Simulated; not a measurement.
The crystal is Al5GaSb6 (zincblende [001] superlattice).

The cell holds 12 atoms: 1 Ga, 6 Sb and 5 Al. Cell: a = 4.317 Å, b = 4.317 Å, c = 18.248 Å, α = 90.0°, β = 90.0°, γ = 90.0°. It derives from GaSb. Regions: GaSb, 2 atoms (1 Ga and 1 Sb); AlSb, 10 atoms (5 Al and 5 Sb). The structure's axis is c.

```xyz
12
Lattice="4.3172 0.0000 0.0000 0.0000 4.3172 0.0000 0.0000 0.0000 18.2479" Properties=species:S:1:pos:R:3 pbc="T T T"
Ga    0.0000    0.0000    0.7576
Sb    2.1586    0.0000    2.2598
Al    2.1586    2.1586    3.7818
Sb    0.0000    2.1586    5.3061
Al    0.0000    0.0000    6.8308
Sb    2.1586    0.0000    8.3560
Al    2.1586    2.1586    9.8813
Sb    0.0000    2.1586   11.4066
Al    0.0000    0.0000   12.9317
Sb    2.1586    0.0000   14.4562
Al    2.1586    2.1586   15.9805
Sb    0.0000    2.1586   17.5034
```

The structure was relaxed with LDA. The runs that relaxed it are not among those shown. Spin-orbit coupling is left out unless a run names it.

Gaps computed with an electronic-structure code without a self-energy: LDA 0.93 eV.

**Question.** Estimate the G0W0@LDA gap with 4×4×2 mesh, 1418 empty bands, screening to 150 eV, PAW set soft_1 files.

About 1.44 eV: on its mesh the run moves the gap from 0.93 eV by +0.51 eV. A band edge moves to another state on the way. Bands and cutoff are finite, so the gap is not at the basis limit. The miss can reach some tenths of an eV and take either sign; the mesh is an error of its own. The 4×4×2 mesh is coarse for this cell (its supercell is 17 Å along the shortest edge). The RPA ε∞ on it, from the LDA start, is 13.98 and 18.24; such meshes misread the long-range screening, most where the gap is narrow. The many-body steps are scalar-relativistic: spin-orbit coupling is not in them.

Measured cost of the runs behind these results (LDA, Al5GaSb6, 12 atoms, cutoff 420 eV), all on 1 × NVIDIA H100 80GB HBM3 (shared by up to 6 runs) with 3 threads of AMD EPYC 7R13 (Zen 3), shared host:

| run | k-mesh | empty bands | screening cutoff | frequencies | wall time |
| --- | --- | --- | --- | --- | --- |
| SCF and bands | 6×6×2 | – | – | – | 18 s |
| G0W0 | 4×4×2 | 1418 | 150 eV | contour deformation | 4.7 min |

[Paths, hosts, dates, memory and timing lines, banners, echoed tables and standing remarks are left out of the program output.]

[Logs are printed without paths, hosts, clocks, repeated set-up lines and the standing remarks that a program may print on its own settings, such as how far it seeks lower states.]

[Runs of the session that timed out or met a known fault of the program may be left out.]

[Cells called generated may have been cut or substituted from an entry of the Crystallography Open Database or the Materials Project.]

[Hosts, paths, dates, database ids (printed as entryN), source tags and the programs' standing remarks are cut or masked in the printed files.]
